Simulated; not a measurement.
**Σ3 (112)[1-10] symmetric tilt boundary in a CdSe-HgSe solid solution (48 atoms): cheaper and dearer calculations compared**

Aim: see how far forces, energy and pressure of Σ3 (112)[1-10] symmetric tilt boundary in a CdSe-HgSe solid solution (48 atoms) move when the settings change, and what each change costs. A setting counts as converged where the r.m.s. difference of forces stays under 1 % of the r.m.s. force.

Method: Kohn-Sham DFT, PBE, PAW (set soft_2, large core), plane waves.

### 1. Set-up

The cell holds 48 atoms: 7 Hg, 24 Se and 17 Cd. Cell: a = 4.297 Å, b = 10.526 Å, c = 30.706 Å, α = 90.0°, β = 90.0°, γ = 90.0°. It derives from CdSe and HgSe. Zinc-blende CdSe lattice (a = 6.0773 Å, the value set for the mixture); two grains mirrored in (112), tilt axis [1-10], misorientation 70.53 deg; 1 x 1 boundary periods, 2 lattice periods a grain, two boundaries a cell, upper grain shifted by [0, 0.5] of the boundary cell and opened by 0 Å, no atom removed; 7 of 24 Cd sites given to Hg at random (lattice constant by Vegard's rule between CdSe and HgSe); annealed from 600 K for 3 ps and minimised with a classical potential (one cell length free). Regions: lower grain, 24 atoms (5 Hg, 12 Se and 7 Cd); upper grain, 24 atoms (10 Cd, 12 Se and 2 Hg).

Limits known from the start: The cell is under 6 Å thick along one periodic direction, so every atom has periodic images of itself close by, which move with it. The host structure and its lattice constant were typed by rule, without a check against the phase diagram. No spin–orbit coupling is included, so levels derived from the heavy atoms are approximate.

### 2. Plane-wave single point

This run is the reference for what follows, at a cutoff of 420 eV.

input.yaml

```yaml
crystal:
  lattice:
    - [4.2973, 0.0, 0.0]
    - [0.0, 10.52619, 0.0]
    - [0.0, 0.0, 30.70584]
  atoms:
    - { symbol: Hg, position: [0.50041, 0.58152, 0.03114] }
    - { symbol: Se, position: [0.50041, 0.66948, 0.11239] }
    - { symbol: Hg, position: [0.00041, 0.91628, 0.99906] }
    - { symbol: Se, position: [0.00041, 0.00706, 0.07746] }
    - { symbol: Hg, position: [0.00041, 0.25599, 0.06821] }
    - { symbol: Se, position: [0.00041, 0.33782, 0.14989] }
    - { symbol: Cd, position: [0.00041, 0.58713, 0.15255] }
    - { symbol: Se, position: [0.00041, 0.67169, 0.23341] }
    - { symbol: Cd, position: [0.50041, 0.91959, 0.1156] }
    - { symbol: Se, position: [0.50041, 0.00435, 0.1953] }
    - { symbol: Cd, position: [0.50041, 0.25412, 0.19] }
    - { symbol: Se, position: [0.50041, 0.33981, 0.26958] }
    - { symbol: Hg, position: [0.50041, 0.5906, 0.27448] }
    - { symbol: Se, position: [0.50041, 0.67698, 0.35594] }
    - { symbol: Cd, position: [0.00041, 0.92069, 0.23544] }
    - { symbol: Se, position: [0.00041, 0.00227, 0.31653] }
    - { symbol: Hg, position: [0.00041, 0.25075, 0.3077] }
    - { symbol: Se, position: [0.00041, 0.34456, 0.38595] }
    - { symbol: Cd, position: [0.00041, 0.59219, 0.39503] }
    - { symbol: Se, position: [0.00041, 0.66687, 0.99209] }
    - { symbol: Cd, position: [0.50041, 0.92564, 0.35904] }
    - { symbol: Se, position: [0.50041, 0.01325, 0.44213] }
    - { symbol: Cd, position: [0.50041, 0.26188, 0.44255] }
    - { symbol: Se, position: [0.50041, 0.33158, 0.02442] }
    - { symbol: Cd, position: [0.50041, 0.24255, 0.94085] }
    - { symbol: Se, position: [0.50041, 0.33604, 0.85817] }
    - { symbol: Cd, position: [0.00041, 0.59072, 0.49173] }
    - { symbol: Se, position: [0.00041, 0.67096, 0.8928] }
    - { symbol: Cd, position: [0.00041, 0.91865, 0.88823] }
    - { symbol: Se, position: [0.00041, 0.00814, 0.80996] }
    - { symbol: Cd, position: [0.00041, 0.25673, 0.81611] }
    - { symbol: Se, position: [0.00041, 0.33972, 0.7354] }
    - { symbol: Cd, position: [0.50041, 0.58529, 0.85446] }
    - { symbol: Se, position: [0.50041, 0.67126, 0.77361] }
    - { symbol: Cd, position: [0.50041, 0.9217, 0.77118] }
    - { symbol: Se, position: [0.50041, 0.00567, 0.69119] }
    - { symbol: Cd, position: [0.50041, 0.25566, 0.69551] }
    - { symbol: Se, position: [0.50041, 0.34067, 0.61588] }
    - { symbol: Cd, position: [0.00041, 0.58893, 0.73346] }
    - { symbol: Se, position: [0.00041, 0.67258, 0.65262] }
    - { symbol: Cd, position: [0.00041, 0.92154, 0.65101] }
    - { symbol: Se, position: [0.00041, 0.00155, 0.56975] }
    - { symbol: Hg, position: [0.00041, 0.25035, 0.57808] }
    - { symbol: Se, position: [0.00041, 0.34298, 0.49971] }
    - { symbol: Cd, position: [0.50041, 0.59063, 0.61233] }
    - { symbol: Se, position: [0.50041, 0.67478, 0.53108] }
    - { symbol: Hg, position: [0.50041, 0.9249, 0.52622] }
    - { symbol: Se, position: [0.50041, 0.99406, 0.93848] }
kpoints:
  mp_grid: { grid: [3, 1, 1] }
hamiltonian:
  xc: pbe
  pseudopotentials: { kind: paw, core: large }
scf:
  occupations: { method: fermi_dirac, width: 0.05 }
output:
  forces: true
  stress: true
  populations: intrinsic
  dos:
    method: { smearing: { sigma: 0.08 } }
    de: 0.1
    projected:
      site_lists:
        Cd: [Cd]
        Hg: [Hg]
        Se: [Se]
        lower_grain: [0, 1, 2, 3, 4, 5, 6, 7, 8, 9, 10, 11, 12, 13, 14, 15, 16, 17, 18, 19, 20, 21, 22, 23]
        upper_grain: [24, 25, 26, 27, 28, 29, 30, 31, 32, 33, 34, 35, 36, 37, 38, 39, 40, 41, 42, 43, 44, 45, 46, 47]
  eigenvalues: true
  write_density: true
  write_potential: true
  volumetric_format: npy
```

On the command line:

```sh
$ dft run input.yaml --threads 4 --pin off --max-ram 8192MiB --backend cpu --events-out ev --progress --plain --runs-dir out
```

Numbers of over 12 decimals in the logs are rounded to 6 here.

The program printed:

```text
Engine: dft, aarch64-unknown-linux-gnu
Pseudopotentials: kind: paw
Pseudopotential: Hg, paw, valence charge 12, recommended cutoff 420 eV (normal), Hg.paw#standard-large-core
Pseudopotential: Se, paw, valence charge 6, recommended cutoff 420 eV (normal), Se.paw#standard-large-core
Pseudopotential: Cd, paw, valence charge 20, recommended cutoff 420 eV (normal), Cd.paw
[... 5 lines on functional and potentials left out ...]
Crystal: 48 atoms, lattice volume = 1388.954 Å³
Basis set: ecut = 420 eV, 27115 PW (Γ), exchange–correlation on 60×144×432 points (8 copies of the dense FFT grid, shifted against one another)
Bands: 341, of which v1, the nominal top of the filled ones, is band 284 counted from 1 (283 counted from 0)
Symmetry: 2 space group operations
Space group: Pm (ITA 6), of the structure as read, at distance tolerance 1.1e-4 Å
k-points: 2 of 3
[... 7 lines on functional and potentials left out ...]
Initial density: superposition of atomic densities (chi_scale 0.1, normalization cell, long waves of neutral atoms (reshape's long-wave potential 2.08 eV rms, cloud 2.64 Å wide))
Initial wavefunctions: pseudopotential atomic-orbital guess
Functional: x = pbe(κ = 0.804, μ = 0.219515), c = pbe(β = 0.066725)
SCF iter   1: F=—  HF=-279288.136432 eV  |F-HF|=—  |Δ(HF+E_count)|=         —  Δρ=2.93e-2  dr2=2.58e1  ethr=3.10e-3  ⟨swp⟩=8.0  Hψ=3002  notcnv=0  defer=60
preconditioner: auto → LDOS  [metal: Δε(μ)=0.092 eV  Ē_g=10.678 eV  σ=0.050 eV  W_gap=0.41  n_scr=310 (ndim 8)  ℏωp=20.7 eV  f_vac=0.073  D(μ)=15.91/eV (n_scr^D=54)  β→1.0]
SCF iter   2: F=—  HF=-279288.168996 eV  |F-HF|=—  |Δ(HF+E_count)|=   3.26e-2  Δρ=3.14e-2  dr2=1.99e1  ethr=3.10e-3  ⟨swp⟩=3.0  Hψ=1391  notcnv=0  defer=94
SCF iter   3: F=—  HF=-279283.387547 eV  |F-HF|=—  |Δ(HF+E_count)|=    4.78e0  Δρ=7.22e-3  dr2=1.03e0  ethr=3.10e-3  ⟨swp⟩=3.0  Hψ=1355  notcnv=0  defer=94
SCF iter   4: F=—  HF=-279283.140037 eV  |F-HF|=—  |Δ(HF+E_count)|=   2.48e-1  Δρ=2.19e-3  dr2=3.76e-1  ethr=1.82e-4  ⟨swp⟩=4.0  Hψ=1778  notcnv=0  defer=94
SCF iter   5: F=—  HF=-279283.118279 eV  |F-HF|=—  |Δ(HF+E_count)|=   2.18e-2  Δρ=1.30e-3  dr2=1.02e-1  ethr=6.61e-5  ⟨swp⟩=2.0  Hψ=731  notcnv=0  defer=94
SCF iter   6: F=—  HF=-279283.114870 eV  |F-HF|=—  |Δ(HF+E_count)|=   3.41e-3  Δρ=6.76e-4  dr2=2.50e-2  ethr=1.79e-5  ⟨swp⟩=2.0  Hψ=802  notcnv=0  defer=94
SCF iter   7: F=—  HF=-279283.111970 eV  |F-HF|=—  |Δ(HF+E_count)|=   2.90e-3  Δρ=4.38e-4  dr2=1.15e-2  ethr=4.40e-6  ⟨swp⟩=2.5  Hψ=973  notcnv=0  defer=94
SCF iter   8: F=—  HF=-279283.111790 eV  |F-HF|=—  |Δ(HF+E_count)|=   1.80e-4  Δρ=3.68e-4  dr2=8.22e-3  ethr=2.03e-6  ⟨swp⟩=2.0  Hψ=909  notcnv=0  defer=94
SCF iter   9: F=—  HF=-279283.111066 eV  |F-HF|=—  |Δ(HF+E_count)|=   7.24e-4  Δρ=2.74e-4  dr2=5.46e-3  ethr=1.45e-6  ⟨swp⟩=2.0  Hψ=793  notcnv=0  defer=94
SCF iter  10: F=—  HF=-279283.110602 eV  |F-HF|=—  |Δ(HF+E_count)|=   4.63e-4  Δρ=1.60e-4  dr2=1.78e-3  ethr=9.62e-7  ⟨swp⟩=2.5  Hψ=814  notcnv=0  defer=94
SCF iter  11: F=—  HF=-279283.110439 eV  |F-HF|=—  |Δ(HF+E_count)|=   1.63e-4  Δρ=9.14e-5  dr2=5.32e-4  ethr=3.14e-7  ⟨swp⟩=2.0  Hψ=765  notcnv=0  defer=94
SCF iter  12: F=—  HF=-279283.110572 eV  |F-HF|=—  |Δ(HF+E_count)|=   1.33e-4  Δρ=5.67e-5  dr2=2.23e-4  ethr=9.37e-8  ⟨swp⟩=3.0  Hψ=810  notcnv=0  defer=94
SCF iter  13: F=—  HF=-279283.110587 eV  |F-HF|=—  |Δ(HF+E_count)|=   1.53e-5  Δρ=3.18e-5  dr2=5.87e-5  ethr=3.93e-8  ⟨swp⟩=2.5  Hψ=1017  notcnv=0  defer=94
SCF iter  14: F=—  HF=-279283.111387 eV  |F-HF|=—  |Δ(HF+E_count)|=   8.00e-4  Δρ=1.66e-5  dr2=1.19e-5  ethr=1.03e-8  ⟨swp⟩=3.0  Hψ=864  notcnv=0  defer=94
SCF iter  15: F=—  HF=-279283.111387 eV  |F-HF|=—  |Δ(HF+E_count)|=   3.55e-7  Δρ=8.37e-6  dr2=2.75e-6  ethr=2.09e-9  ⟨swp⟩=3.0  Hψ=1072  notcnv=0  defer=94
SCF iter  16: F=—  HF=-279283.111387 eV  |F-HF|=—  |Δ(HF+E_count)|=  9.31e-10  Δρ=4.35e-6  dr2=8.01e-7  ethr=4.84e-10  ⟨swp⟩=3.0  Hψ=866  notcnv=0  defer=94
SCF iter  17: F=-279283.111387 eV  HF=-279283.111387 eV  |F-HF|=2.84e-8  |Δ(HF+E_count)|=   3.32e-8  Δρ=1.58e-6  dr2=6.43e-8  ethr=1.76e-11  ⟨swp⟩=21.5  Hψ=6726  notcnv=0
SCF 1 converged in 17 iterations: F = -279283.111387 eV  dr2 = 6.43e-8
  greatest PAW one-centre occupation: 1.000 electrons in one spin orbital (limit 2), on the Cd atom at site 18 (counted from 0), in its partial waves of l = 0
SCF converged after 17 iterations
Free energy (F): -279283.111387 eV
Harris-Foulkes:  -279283.111387 eV  (|F-HF|=2.84e-8)
Internal energy: -279283.013262 eV  (E = F + TS)
E sigma→0 (E₀):  -279283.062325 eV
Entropy (-TS):   -0.098125 eV (-2.044 meV/atom)
Fermi energy:    6.660071 eV
--- Per-component energies (eV) ---
  E_band       = -9053.262268
  E_kinetic    = 13477.314403
  E_local      = -85644.554982  (includes V_loc(G=0)·N_el)
  E_nonlocal   = 3455.662515
  E_hartree    = 38469.617023
  E_xc         = -9634.932271
  E_vxc        = -6736.245035  (∫ρ·V_xc dr)
  E_paw        = -191233.385910  (= ΣΔE_a)
  E_vpaw       = -10544.667282  (= ΣTr[D̂ρ^β])
  E_aug_tail   = -0.001868  (compensation charges beyond the density's cutoff)
  E_ewald      = -48172.732173
  E_smearing   = -0.098125  (= −TS)
  E_closure    = -0.000000  (closes the sum)
  Σ components = -279283.111387   (vs F -279283.111387, Δ=0.00e0)
--- Forces (eV/Å), atoms counted from 1 ---
  atom   1  Hg     0.00000000     0.31327093     0.04635215
  atom   2  Se     0.00000000     0.04559093     0.12353101
  atom   3  Hg     0.00000000    -0.38107313    -0.02386986
  atom   4  Se     0.00000000     0.07212862    -0.30525635
  atom   5  Hg     0.00000000     0.16162529     0.08362580
  atom   6  Se     0.00000000    -0.01507143    -0.10708868
  atom   7  Cd     0.00000000     0.06051234     0.01960461
  atom   8  Se     0.00000000     0.06645239    -0.07906950
  atom   9  Cd     0.00000000    -0.29790505     0.10171438
  atom  10  Se     0.00000000     0.06918924    -0.02720417
  atom  11  Cd     0.00000000    -0.01163216    -0.03724535
  atom  12  Se     0.00000000     0.10047339    -0.20227696
  atom  13  Hg     0.00000000    -0.09521713    -0.00721929
  atom  14  Se     0.00000000     0.18185348     0.36801492
[...]
atom  47  Hg     0.00000000     0.35572865    -0.57429423
  atom  48  Se     0.00000000     0.10066217     0.29428498
  max |Σ_I F_I| component: 6.56e-5 eV/Å
--- Stress (GPa, compression-positive) ---
        3.690841       0.000000       0.000000
        0.000000       2.827527       0.002255
        0.000000       0.002255       2.558277
  P = ⅓ Tr σ = 3.0255 GPa (30.255 kbar)
--- Band table (eV) ---
  k-point 0: bands = ["-96.2853", "-95.9404", "-95.9393", "-95.8072", [... 325 levels ...], "11.9525", "12.0167", "12.0768", "12.0933", "12.1335", "12.1900", "12.2517", "12.2707", "12.3203", "12.3688", "12.3974", "12.4551"]
  k-point 1: bands = ["-96.2853", "-95.9404", "-95.9393", "-95.8072", [... 325 levels ...], "11.8644", "11.9337", "11.9823", "12.0776", "12.1774", "12.2894", "12.3097", "12.3780", "12.4218", "12.4453", "12.5354", "12.5942"]
--- intrinsic populations: 48 sites ---
  site symbol       q [e]
     0     Hg     10.9564
     1     Se      7.1731
     2     Hg     11.0501
[...]
47     Se      7.2037
  spilling = -0.000000 (of n_electrons = 568.000000)
```

Run time: 69 s. Hardware: 4 threads of Arm Neoverse V2, shared host; peak memory 3.7 GiB.

The column dr2 measures how far the density is from self-consistency, as an energy; F and HF (Harris–Foulkes) agree once it is small.

The program notes that potentials were chosen by core size.

The run gave:

* free energy: -279283.1114 eV
* free energy per atom: -5818.3982 eV/atom
* SCF cycles: 17
* pressure: 3.026 GPa
* r.m.s. force component: 0.2103 eV/Å
* longest force: 1.002 eV/Å
* Fermi energy: 6.66 eV
* levels partly filled by over 2 per cent: 6

The r.m.s. force component of 0.21 eV/Å and the pressure of 3.0 GPa set the scale for the differences below.

### 3. Support functions medium

The cell is solved in localised support functions. The level medium gives here a grid of 24×48×144 points and a radius of 4.56 Å.

This step: Kohn-Sham DFT, PBE, PAW (set soft_2, large core), localised support functions (medium).

input.yaml, the sections that differ from step 2:

```yaml
scf:
  occupations: { method: fermi_dirac, width: 0.05 }
  eigensolver: { kind: { support_functions: { accuracy: medium } } }
  mixing: { beta: 0.2 }
  max_iter: 150
output:
  forces: true
  stress: true
# crystal, kpoints, hamiltonian: as in step 2
```

The program printed:

```text
Warning: scf.eigensolver.kind.support_functions: disabling space-group detection — the functions' gradient is summed over unrotated k-points, so no spatial operation reduces the k-mesh or symmetrises the density; time reversal is kept, so that k and −k are solved as one point where they differ and the mesh holds both, and exact exchange and, on two spinor components, a DFT+U term hold to it where the run has them: [...]
settings of this run that can trade accuracy for cost: scf.eigensolver.kind.support_functions [...]
[...]
Crystal: 48 atoms, lattice volume = 1388.954 Å³
Basis set: ecut = 420 eV, 27115 PW (Γ), exchange–correlation on 60×144×432 points (8 copies of the dense FFT grid, shifted against one another)
Bands: 341, of which v1, the nominal top of the filled ones, is band 284 counted from 1 (283 counted from 0)
Symmetry: 1 space group operations
k-points: 2 of 3 (time reversal used)
[...]
Eigensolver: Support functions (medium, 24×48×144 points, laid for a spacing of at most 0.220337 Å, radius 4.556345 Å, 3 species' potentials softened for the grid, 2 wholly corrected for its errors in the mean over positions, 3 with the egg-box correction, energy correction by stochastic trace)
[...]
SCF iter   1: F=—  HF=-279252.120775 eV  |F-HF|=—  |Δ(HF+E_count)|=         —  Δρ=3.76e-2  dr2=3.16e1  ethr=1.00e-1
[...]
SCF iter  21: F=—  HF=-279283.176396 eV  |F-HF|=—  |Δ(HF+E_count)|=   5.10e-4  Δρ=6.87e-6  dr2=1.20e-6  ethr=3.35e-10  κ⁻¹=9.8e-5(r=7)
SCF iter  22: F=-279283.176862 eV  HF=-279283.176862 eV  |F-HF|=1.68e-7  |Δ(HF+E_count)|=   4.66e-4  Δρ=2.80e-6  dr2=2.27e-7  ethr=2.12e-10
SCF 1 converged in 22 iterations: F = -279283.191796 eV  dr2 = 2.27e-7
[...]
SCF converged after 22 iterations
Stability not checked: this state was not tested for a lower state beside it, because the mixer in use, unlike msr1, does not test its closes by its own steps (another_mixer; see scf.mixing.algorithm and scf.lower_state_search)
Free energy (F): -279283.191796 eV
[...]
Internal energy: -279283.093778 eV  (E = F + TS)
E sigma→0 (E₀):  -279283.142787 eV
Entropy (-TS):   -0.098018 eV (-2.042 meV/atom)
Fermi energy:    6.659920 eV
[...]
Σ components = -279283.191796   (vs F -279283.191796, Δ=0.00e0)
--- Forces (eV/Å), atoms counted from 1 ---
  atom   1  Hg    -0.00022820     0.31384013     0.04687216
  atom   2  Se     0.00010164     0.04537179     0.12227866
  atom   3  Hg    -0.00004875    -0.38146432    -0.02258976
  atom   4  Se     0.00025077     0.07295575    -0.30704660
[...]
atom  48  Se     0.00010653     0.10063517     0.29442711
  max |Σ_I F_I| component: 3.40e-3 eV/Å
--- Stress (GPa, compression-positive) ---
        3.692673       0.000149      -0.000106
        0.000149       2.825163       0.001662
       -0.000106       0.001663       2.561837
  P = ⅓ Tr σ = 3.0266 GPa (30.266 kbar)
--- Band table (eV) ---
[...]
guard bands above this table: 49 of the run's 341 bands (output.publish_guard_bands: true publishes all)
[...]
```

Run time: 2.4 min. Hardware: 4 threads; peak memory 2.5 GiB; 9.1 min of CPU time.

The program notes that the band table was not solved further than the SCF left it and it switched symmetry off.

Keys that differ from the reference: support_functions.accuracy = "medium", scf.max_iter = 150 and scf.mixing.beta = 0.2.

Forces differ from the reference by 0.54 meV/Å r.m.s., 0.26 % of their size, well within a tolerance of 1 %; the energy by -1.7 meV/atom. It took 2.4 min and 22 cycles; the reference's time can't be set against it, since the two runs asked for unlike analyses.

(Continued in part 2 of 4.)

[Logs are printed without paths, hosts, clocks, repeated set-up lines and the standing remarks that a program may print on its own settings, such as how far it seeks lower states.]

[Hosts, paths, dates, database ids (printed as entryN), source tags and the programs' standing remarks are cut or masked in the printed files.]
